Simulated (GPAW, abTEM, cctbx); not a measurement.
# Sb: the scripts behind a bonding study

Short scripts, each with its output. The start was typed in with rough parameters and relaxed.

**1. Relax the structure**

```text
cell
1.0
    -2.190000000    3.793191269    0.000000000
    -4.380000000    0.000000000    0.000000000
    -2.190000000    1.264397090    3.833333333
Sb
2
Direct
0.767000000 0.767000000 0.699000000
0.233000000 0.233000000 0.301000000
```

```python
from ase.constraints import FixSymmetry
from ase.filters import FrechetCellFilter
from ase.io import read, write
from ase.optimize import BFGS
from ase.parallel import parprint
from gpaw import GPAW, PW, FermiDirac

atoms = read("start.vasp")
atoms.set_constraint(FixSymmetry(atoms))
atoms.calc = GPAW(mode=PW(570), xc="PBE", kpts={"size": (5, 5, 5), "gamma": True},
                 occupations=FermiDirac(0.05), maxiter=120, symmetry={"tolerance": 1e-5}, txt="relax.txt")
BFGS(FrechetCellFilter(atoms), maxstep=0.15).run(fmax=0.03, steps=60)
parprint("cell  %.4f %.4f %.4f  %.2f %.2f %.2f" % tuple(atoms.cell.cellpar()))
parprint("volume %.3f A^3, largest force %.3f eV/A, largest stress %.2f GPa" % (atoms.get_volume(), abs(atoms.get_forces()).max(), 160.218 * abs(atoms.get_stress()).max()))
atoms.set_constraint()
write("relaxed.vasp", atoms, direct=True)
```

```console
$ OMP_NUM_THREADS=1 mpirun -n 4 gpaw python run.py > gpaw.log
```

```text
gpts.py:43: UserWarning: Initial realspace grid (25,25,27) inconsistent with symmetries.
gpts.py:43: UserWarning: Initial realspace grid (25,25,27) inconsistent with symmetries.
gpts.py:43: UserWarning: Initial realspace grid (25,25,27) inconsistent with symmetries.
gpts.py:43: UserWarning: Initial realspace grid (25,25,27) inconsistent with symmetries.
gpts.py:70: UserWarning: Using symmetrized grid: (27,27,27).
gpts.py:70: UserWarning: Using symmetrized grid: (27,27,27).
gpts.py:70: UserWarning: Using symmetrized grid: (27,27,27).
gpts.py:70: UserWarning: Using symmetrized grid: (27,27,27).
            Step        Energy          fmax
BFGS:    0       -8.860950        0.178307
BFGS:    1       -8.862218        0.143412
BFGS:    2       -8.864062        0.060482
BFGS:    3       -8.864191        0.053332
BFGS:    4       -8.864649        0.013091
cell  4.3882 4.3882 4.5707  61.31 61.31 60.00
volume 63.441 A^3, largest force 0.013 eV/A, largest stress 0.02 GPa
```

Time: 18 s on 4 cores of Arm Neoverse V2 (shared host), peak memory 0.77 GiB.

**2. Build the all-electron density and subtract free atoms**

```text
cell
1.0
    -2.194076100    3.800251270    0.000000000
    -4.388152190    0.000000000    0.000000000
    -2.194076097    1.266750423    3.804338850
Sb
2
Direct
0.768429840 0.768429840 0.694710480
0.231570160 0.231570160 0.305289510
```

```python
import numpy as np
from ase.io import read
from ase.units import Bohr
from gpaw import GPAW, PW, FermiDirac
from gpaw.calculator import GPAW as OldGPAW
from gpaw.mpi import serial_comm, world
from scipy.special import erfc
from scipy.spatial import cKDTree

atoms = read("cell.vasp")
atoms.calc = GPAW(mode=PW(450), xc="PBE", kpts={"size": (5, 5, 5), "gamma": True},
                 occupations=FermiDirac(0.05), maxiter=120, symmetry={"tolerance": 1e-5}, txt="scf.txt")
atoms.get_potential_energy()
rho = atoms.calc.get_all_electron_density(gridrefinement=2)
moments = atoms.get_magnetic_moments() if atoms.calc.get_number_of_spins() == 2 else np.zeros(len(atoms))
total = atoms.get_magnetic_moment() if moments.any() else 0.0
if world.rank == 0:
    free = OldGPAW(mode=PW(450), xc="PBE", txt=None, communicator=serial_comm)
    neutral = atoms.copy()
    neutral.set_initial_magnetic_moments(None)
    free.initialize(neutral)
    free.set_positions(neutral)
    drho = rho - free.get_all_electron_density(gridrefinement=2)
    # GPAW starts from confined atoms: exchange their smooth part for that of the datasets' free atoms
    h = np.stack(np.meshgrid(*[np.fft.fftfreq(n, 1 / n) for n in drho.shape], indexing="ij"), -1)
    gabs = np.linalg.norm(h @ atoms.cell.reciprocal(), axis=-1)
    tails = np.fft.fftn(free.get_pseudo_density(gridrefinement=2))
    g, form, v0 = np.linspace(0, gabs.max(), 1500), {}, 0
    for e in set(atoms.symbols):
        idx = atoms.symbols.search(e)
        d = free.setups[idx[0]].data
        r, w = d.rgd.r_g * Bohr, d.rgd.r_g**2 * d.rgd.dr_g
        j0 = np.sinc(2 * g[:, None] * r)
        smooth = sum(f * p**2 for f, p in zip(d.f_j, d.phit_jg)) + np.sqrt(4 * np.pi) * d.nct_g
        full = sum(f * p**2 for f, p in zip(d.f_j, d.phi_jg)) + np.sqrt(4 * np.pi) * d.nc_g
        phase = sum(np.exp(-2j * np.pi * h @ s) for s in atoms.get_scaled_positions()[idx])
        tails -= np.interp(gabs, g, j0 @ (smooth * w)) * phase * drho.size / atoms.get_volume()
        form[e] = j0 @ (full * w)
        v0 += 2 * np.pi / 3 * 14.3996 * (full * w * r**2).sum() * len(idx)  # V A^3
    tails *= 0.5 * erfc((gabs - 1.8) / 0.25)  # the tails differ at long wavelengths alone
    drho += np.fft.ifftn(tails).real  # crystal minus superposed spherical free atoms
    np.save("drho.npy", drho)
    dv = atoms.get_volume() / drho.size
    print("grid", drho.shape, " electrons %.3f" % (rho.sum() * dv), " moved by bonding %.3f e" % (abs(drho).sum() * dv / 2))
    pts = np.indices(drho.shape).reshape(3, -1).T / drho.shape @ atoms.cell
    shifts = (np.indices((3, 3, 3)).reshape(3, -1).T - 1) @ atoms.cell
    images = (atoms.positions[None] + shifts[:, None]).reshape(-1, 3)
    dist, idx = cKDTree(images).query(pts, k=4)
    out = drho.ravel()[dist[:, 0] > 0.5]
    print("deformation density beyond 0.5 A of the nuclei: max %.3f, min %.3f e/A^3" % (out.max(), out.min()))
    tie = dist < dist[:, :1] + 1e-4
    q = -np.bincount((idx % len(atoms))[tie], (drho.ravel()[:, None] / tie.sum(1, keepdims=True) * tie)[tie], len(atoms)) * dv
    print("atom        x       y       z   Voronoi charge  moment")
    for a, s, c, m in zip(atoms, atoms.get_scaled_positions(), q, moments):
        print("%-2s%-3d %7.4f %7.4f %7.4f %10.3f %10.2f" % (a.symbol, a.index + 1, *s, c, m))
    np.savez("free.npz", g=g, **form)
    print("mean inner potential of superposed free atoms %.3f V" % (v0 / atoms.get_volume()))
    print("total magnetic moment %.3f muB" % total)
```

```console
$ OMP_NUM_THREADS=1 mpirun -n 4 gpaw python run.py > gpaw.log
```

```text
grid (48, 48, 48)  electrons 102.000  moved by bonding 0.299 e
deformation density beyond 0.5 A of the nuclei: max 0.077, min -0.047 e/A^3
atom        x       y       z   Voronoi charge  moment
Sb1    0.7684  0.7684  0.6947     -0.000       0.00
Sb2    0.2316  0.2316  0.3053     -0.000       0.00
mean inner potential of superposed free atoms 16.582 V
total magnetic moment 0.000 muB
```

Time: 4.8 s.

**3. Fourier-transform the difference**

```python
from cctbx import adptbx, crystal, miller, xray
from cctbx.eltbx import tiny_pse
import numpy as np

cs = crystal.symmetry(unit_cell=(4.3882, 4.3882, 11.413, 90, 90, 120), space_group_symbol='Hall: -R 3 2"')  # R-3m
atoms = [  # label, site, U (iso, or U11 U22 U33 U12 U13 U23 in A^2), occupancy
    ("Sb1", (0, 0, 0.23157), 0.0000, 1),
]
xs = xray.structure(crystal_symmetry=cs)
for label, site, u, occ in atoms:
    u = adptbx.u_cif_as_u_star(cs.unit_cell(), u) if isinstance(u, tuple) else u
    xs.add_scatterer(xray.scatterer(label, site=site, u=u, occupancy=occ))
xs.scattering_type_registry(table="wk1995")
drho = np.load("drho.npy")
T = np.array([[0, -1, 0], [1, 0, 0], [-1, -1, 3]])  # conventional axes in terms of the primitive ones
dF = np.fft.ifftn(drho) * 190.32439  # electrons a conventional cell, indexed by primitive hkl
ms = miller.build_set(cs, anomalous_flag=False, d_min=0.9).sort("resolution")
iam = ms.structure_factors_from_scatterers(xs, algorithm="direct").f_calc()
p1 = xs.expand_to_p1()
z = np.array([tiny_pse.table(sc.scattering_type).atomic_number() for sc in p1.scatterers()])
x = np.array(p1.sites_frac())
free = np.load("free.npz")
print("static structure factors of the conventional cell: F in electrons, V (Mott-Bethe) in volts")
print("   h  k  l      d  |F| table  |F| free   |F| DFT   change   |V| free  |V| DFT  change %")
for h, d, table in list(zip(ms.indices(), ms.d_spacings().data(), iam.data()))[:16]:
    df = dF[tuple(np.rint(np.linalg.solve(T, h)).astype(int))]
    phase = np.exp(2j * np.pi * x @ h)
    f = sum(np.interp(1 / d, free["g"], free[sc.scattering_type]) * p for sc, p in zip(p1.scatterers(), phase))
    fz = (z * phase).sum()
    c = 14.3996 * d * d / (np.pi * cs.unit_cell().volume())
    v0, v1 = abs(fz - f) * c, abs(fz - f - df) * c
    print("%4d%3d%3d %7.4f %9.3f %9.3f %9.3f %8.3f %9.3f %8.3f %8s" % (h + (d, abs(table), abs(f), abs(f + df), abs(f + df) - abs(f), v0, v1, "%.1f" % (100 * (v1 / v0 - 1)) if v0 > 0.02 else "-")))
```

```console
$ python run.py
```

```text
static structure factors of the conventional cell: F in electrons, V (Mott-Bethe) in volts
   h  k  l      d  |F| table  |F| free   |F| DFT   change   |V| free  |V| DFT  change %
   0  0  3  3.8043    92.436    92.472    92.558    0.087     4.080    4.050     -0.7
   1  0  1  3.6057    31.047    31.059    31.103    0.044     1.345    1.331     -1.0
   1  0 -2  3.1631   254.278   254.384   254.531    0.147    10.468   10.433     -0.3
   1  0  4  2.2817   213.812   213.850   213.565   -0.285     7.511    7.547      0.5
   1  1  0  2.1941   235.986   236.016   235.772   -0.244     8.113    8.142      0.3
   1  0 -5  1.9568   124.085   124.079   123.897   -0.183     3.998    4.015      0.4
   0  0  6  1.9022   172.378   172.361   171.961   -0.400     5.464    5.499      0.6
   1  1  3  1.9007    76.373    76.366    76.061   -0.304     2.420    2.446      1.1
   2  0 -1  1.8743    25.782    25.779    25.324   -0.455     0.810    0.849      4.8
   2  0  2  1.8028   213.920   213.876   213.544   -0.332     6.571    6.597      0.4
   2  0 -4  1.5815   186.022   185.933   186.399    0.466     5.290    5.262     -0.5
   1  0  7  1.4984   146.959   146.875   146.831   -0.044     4.049    4.051      0.1
   2  0  5  1.4604   109.596   109.529   109.439   -0.090     2.974    2.979      0.2
   1  1  6  1.4372   152.656   152.561   152.697    0.137     4.104    4.097     -0.2
   2  1  1  1.4251    22.864    22.849    22.884    0.034     0.612    0.610     -0.3
   2  1 -2  1.3929   190.385   190.264   190.402    0.139     5.026    5.020     -0.1
```

Time: 0.21 s on 1 core of Arm Neoverse V2 (shared host), peak memory 0.08 GiB.

**4. Propagate a plane wave with and without the bonding term**

```python
import abtem
import numpy as np
from ase.build import make_supercell
from ase.io import read

abtem.config.set({"dask.lazy": False, "fft": "fftw", "diagnostics.progress_bar": False})
M = [[1, 0, 0], [-1, -1, 3], [1, -2, 0]]  # rows: x, y and beam direction in the primitive cell's axes
unit = make_supercell(read("cell.vasp"), M)
unit.set_cell(list(unit.cell.lengths()) + [90, 90, 90], scale_atoms=True)
unit.positions[:, 2] += 0.6334  # keeps atomic planes off the slice boundaries
unit.wrap()
slab = unit * (2, 2, 77)
print(slab.get_chemical_formula(), "| box %.2f x %.2f x %.2f A" % tuple(slab.cell.lengths()))

# change of the potential by bonding, from the DFT deformation density (Poisson's equation term by term)
drho = np.load("drho.npy")
prim = read("cell.vasp")
h = np.stack(np.meshgrid(*[np.fft.fftfreq(n, 1 / n) for n in drho.shape], indexing="ij"), -1).reshape(-1, 3).astype(int)
g2 = ((h @ prim.cell.reciprocal()) ** 2).sum(1)
keep = (g2 > 0) & (g2 < 2.5**2)
shape = (126, 327, 42)
vg = np.zeros(shape, complex)
hm = h[keep] @ np.array(M).T
move = np.exp(-2j * np.pi * hm[:, 2] * (0.6334 / unit.cell[2, 2] - 0.5 / shape[2]))  # the same shift, sampled at mid-points
vg[tuple(hm.T % np.array(shape)[:, None])] = -14.3996 / np.pi * (np.fft.fftn(drho).ravel() / drho.size)[keep] / g2[keep] * move
dV = np.fft.ifftn(vg).real * vg.size
dV = dV.reshape(126, 327, 6, 7).mean(3) * unit.cell[2, 2] / 6  # V A, projected in each slice
dV = np.tile(dV.transpose(2, 0, 1), (77, 2, 2))


def build(atoms):
    p = abtem.Potential(atoms, gpts=(252, 654), slice_thickness=[slab.cell[2, 2] / 462] * 462,
                        parametrization="lobato", projection="infinite", exit_planes=42).build()
    p.array[:] += BONDING * dV
    return p


sigmas = {'Sb': 0.079}  # r.m.s. displacement along each axis, A
u = np.array([sigmas[s] for s in slab.symbols])[:, None]
rng = np.random.default_rng(556)


def potentials():
    for _ in range(3):  # frozen phonons, one configuration at a time
        atoms = slab.copy()
        atoms.positions += u * rng.standard_normal((len(atoms), 3))
        atoms.wrap()
        yield build(atoms)


for label, BONDING in (("IAM", 0.0), ("DFT", 1.0)):
    print("=====", label)
    rng = np.random.default_rng(556)  # the same displacements for both
    potential = build(slab)
    print("grid", potential.gpts, "slices", potential.num_slices)
    thickness = potential.exit_thicknesses
    wave = abtem.PlaneWave(energy=200000)
    dp = np.mean([wave.multislice(p).diffraction_patterns(max_angle="valid").array for p in potentials()], axis=0)
    hkl = [(0, 0, 0), (0, 0, 3), (1, -2, 0), (1, -2, 3)]
    nx, ny = dp.shape[-2:]
    print("intensity of each beam, fraction of the incident wave")
    print("  t (A)" + "".join("%9s" % " ".join(map(str, h)) for h in hkl) + "  diffuse    total")
    grid = np.zeros((nx, ny), bool)
    grid[nx // 2 % 2::2, ny // 2 % 2::2] = True
    for t, a in list(zip(thickness, dp))[1:]:
        idx = [np.rint(np.array(M) @ np.linalg.solve([[0, -1, 0], [1, 0, 0], [-1, -1, 3]], h)).astype(int) for h in hkl]
        print("%7.1f" % t + "".join("%9.5f" % a[nx // 2 + i[0] * 2, ny // 2 + i[1] * 2] for i in idx) + "%9.4f%9.4f" % (a[~grid].sum(), a.sum()))
```

```console
$ python run.py
```

```text
Sb3696 | box 8.78 x 22.83 x 585.24 A
===== IAM
grid (252, 654) slices 462
intensity of each beam, fraction of the incident wave
  t (A)    0 0 0    0 0 3   1 -2 0   1 -2 3  diffuse    total
   53.2  0.50907  0.01783  0.07195  0.00606   0.0611   0.9966
  106.4  0.10070  0.03574  0.13779  0.01096   0.1892   0.9892
  159.6  0.33293  0.02199  0.06224  0.00555   0.2759   0.9835
  212.8  0.50448  0.00616  0.01984  0.00140   0.2899   0.9817
  266.0  0.29237  0.00869  0.06189  0.00465   0.3097   0.9793
  319.2  0.14846  0.02178  0.07935  0.00755   0.3582   0.9751
  372.4  0.25092  0.02418  0.03940  0.00455   0.3865   0.9717
  425.6  0.29752  0.01850  0.02750  0.00278   0.3921   0.9697
  478.8  0.20034  0.01951  0.03923  0.00299   0.4054   0.9673
  532.0  0.14050  0.02805  0.03681  0.00185   0.4342   0.9636
  585.2  0.17374  0.02889  0.02588  0.00114   0.4501   0.9607
===== DFT
grid (252, 654) slices 462
intensity of each beam, fraction of the incident wave
  t (A)    0 0 0    0 0 3   1 -2 0   1 -2 3  diffuse    total
   53.2  0.50795  0.01762  0.07225  0.00611   0.0611   0.9966
  106.4  0.10107  0.03569  0.13762  0.01071   0.1895   0.9892
  159.6  0.33596  0.02245  0.06154  0.00522   0.2758   0.9835
  212.8  0.50397  0.00654  0.02007  0.00123   0.2895   0.9817
  266.0  0.28900  0.00910  0.06259  0.00436   0.3097   0.9793
  319.2  0.14822  0.02253  0.07844  0.00731   0.3585   0.9751
  372.4  0.25214  0.02511  0.03816  0.00443   0.3864   0.9717
  425.6  0.29477  0.01947  0.02729  0.00268   0.3919   0.9697
  478.8  0.19551  0.02068  0.03918  0.00286   0.4058   0.9673
  532.0  0.13813  0.02955  0.03646  0.00170   0.4346   0.9636
  585.2  0.17165  0.03047  0.02554  0.00105   0.4502   0.9607
```

Time: 79 s.

**5. Rock the beam across one reflection**

```python
import abtem
import numpy as np
from ase.build import make_supercell
from ase.io import read

abtem.config.set({"dask.lazy": False, "fft": "fftw", "diagnostics.progress_bar": False})
M = [[1, 0, 0], [-1, -1, 3], [1, -2, 0]]  # rows: x, y and beam direction in the primitive cell's axes
unit = make_supercell(read("cell.vasp"), M)
unit.set_cell(list(unit.cell.lengths()) + [90, 90, 90], scale_atoms=True)
unit.positions[:, 2] += 0.6334  # keeps atomic planes off the slice boundaries
unit.wrap()
slab = unit * (1, 1, 120)
print(slab.get_chemical_formula(), "| box %.2f x %.2f x %.2f A" % tuple(slab.cell.lengths()))

# change of the potential by bonding, from the DFT deformation density (Poisson's equation term by term)
drho = np.load("drho.npy")
prim = read("cell.vasp")
h = np.stack(np.meshgrid(*[np.fft.fftfreq(n, 1 / n) for n in drho.shape], indexing="ij"), -1).reshape(-1, 3).astype(int)
g2 = ((h @ prim.cell.reciprocal()) ** 2).sum(1)
keep = (g2 > 0) & (g2 < 2.5**2)
shape = (98, 254, 42)
vg = np.zeros(shape, complex)
hm = h[keep] @ np.array(M).T
move = np.exp(-2j * np.pi * hm[:, 2] * (0.6334 / unit.cell[2, 2] - 0.5 / shape[2]))  # the same shift, sampled at mid-points
vg[tuple(hm.T % np.array(shape)[:, None])] = -14.3996 / np.pi * (np.fft.fftn(drho).ravel() / drho.size)[keep] / g2[keep] * move
dV = np.fft.ifftn(vg).real * vg.size
dV = dV.reshape(98, 254, 6, 7).mean(3) * unit.cell[2, 2] / 6  # V A, projected in each slice
dV = np.tile(dV.transpose(2, 0, 1), (120, 1, 1))


def build(atoms):
    p = abtem.Potential(atoms, gpts=(98, 254), slice_thickness=[slab.cell[2, 2] / 720] * 720,
                        parametrization="lobato", projection="infinite", exit_planes=180).build()
    p.array[:] += BONDING * dV
    return p


def potentials():
    yield build(slab)  # atoms at rest


for label, BONDING in (("IAM", 0.0), ("DFT", 1.0)):
    print("=====", label)
    potential = build(slab)
    print("grid", potential.gpts, "slices", potential.num_slices)
    thickness = potential.exit_thicknesses
    h = np.array(M) @ np.linalg.solve(np.array([[0, -1, 0], [1, 0, 0], [-1, -1, 3]]), [0, 0, 3])
    ix, iy = round(h[0]) * 1, round(h[1]) * 1
    gxy = h[:2] / unit.cell.lengths()[:2]
    along = gxy / np.hypot(*gxy)
    across = np.array([-along[1], along[0]])
    bragg = 500 * abtem.PlaneWave(energy=200000).wavelength * np.hypot(*gxy)
    print("Bragg angle %.3f mrad; beam tilted 55 mrad off the zone axis across the row" % bragg)
    print("dark-field intensity of 0 0 3 against tilt along the row, in Bragg angles")
    print("  t (A)" + "".join("%8.2f" % s for s in [0.2, 0.4, 0.6, 0.8, 1.0, 1.2, 1.4, 1.6, 1.8, 2.0, 2.2, 2.4, 2.6]))
    rows = []
    row = [(n * ix, n * iy) for n in range(-8, 9)]
    for s in [0.2, 0.4, 0.6, 0.8, 1.0, 1.2, 1.4, 1.6, 1.8, 2.0, 2.2, 2.4, 2.6]:
        tilt = -s * bragg * along + 55 * across
        dp = abtem.PlaneWave(energy=200000, tilt=tuple(tilt)).multislice(potential).diffraction_patterns(max_angle="valid").array
        rows.append(dp[:, dp.shape[1] // 2 + ix, dp.shape[2] // 2 + iy])
        if s == 1.0:
            cx, cy = dp.shape[1] // 2, dp.shape[2] // 2
            share = sum(dp[:, cx + i, cy + j] for i, j in row if abs(i) < cx and abs(j) < cy) / dp.sum(axis=(1, 2))
            total = dp.sum(axis=(1, 2))
    for t, a in list(zip(thickness, np.array(rows).T))[1:]:
        print("%7.1f" % t + "".join("%8.4f" % v for v in a))
    print("at the Bragg tilt, share in the row:", share[1:].round(3).tolist(), "total:", total[1:].round(3).tolist())
```

```console
$ python run.py
```

```text
Sb1440 | box 4.39 x 11.41 x 912.06 A
===== IAM
grid (98, 254) slices 720
Bragg angle 3.296 mrad; beam tilted 55 mrad off the zone axis across the row
dark-field intensity of 0 0 3 against tilt along the row, in Bragg angles
  t (A)    0.20    0.40    0.60    0.80    1.00    1.20    1.40    1.60    1.80    2.00    2.20    2.40    2.60
  228.0  0.1161  0.1015  0.0977  0.1003  0.0982  0.0943  0.0935  0.0967  0.1064  0.1207  0.1366  0.1517  0.1517
  456.0  0.0017  0.0297  0.0971  0.1665  0.1978  0.1644  0.0814  0.0190  0.0042  0.0330  0.0303  0.0252  0.0203
  684.0  0.0981  0.2192  0.2192  0.1818  0.1009  0.1548  0.1746  0.2213  0.1110  0.0322  0.0572  0.0838  0.1353
  912.1  0.0213  0.0402  0.1283  0.3184  0.3664  0.3439  0.0792  0.0181  0.0079  0.0909  0.0449  0.0350  0.0402
at the Bragg tilt, share in the row: [0.8100000023841858, 0.6899999976158142, 0.6970000267028809, 0.6269999742507935] total: [0.9800000190734863, 0.9380000233650208, 0.8960000276565552, 0.8650000095367432]
===== DFT
grid (98, 254) slices 720
Bragg angle 3.296 mrad; beam tilted 55 mrad off the zone axis across the row
dark-field intensity of 0 0 3 against tilt along the row, in Bragg angles
  t (A)    0.20    0.40    0.60    0.80    1.00    1.20    1.40    1.60    1.80    2.00    2.20    2.40    2.60
  228.0  0.1148  0.1003  0.0966  0.0991  0.0970  0.0932  0.0923  0.0955  0.1051  0.1193  0.1351  0.1501  0.1501
  456.0  0.0017  0.0292  0.0954  0.1638  0.1949  0.1618  0.0798  0.0185  0.0043  0.0327  0.0298  0.0249  0.0202
  684.0  0.0965  0.2163  0.2160  0.1795  0.0992  0.1528  0.1717  0.2181  0.1093  0.0315  0.0568  0.0832  0.1352
  912.1  0.0216  0.0401  0.1273  0.3160  0.3625  0.3418  0.0788  0.0177  0.0082  0.0902  0.0445  0.0343  0.0392
at the Bragg tilt, share in the row: [0.8090000152587891, 0.6899999976158142, 0.6970000267028809, 0.6269999742507935] total: [0.9800000190734863, 0.9380000233650208, 0.8949999809265137, 0.8640000224113464]
```

Time: 61 s.

[Outputs are excerpts: Python notices, other lines and further rows are left out; steps that failed or that the build refused (PBEsol, TPSS) are not shown.]

[Logs are printed without paths, hosts, clocks, repeated set-up lines and the standing remarks that a program may print on its own settings, such as how far it seeks lower states.]
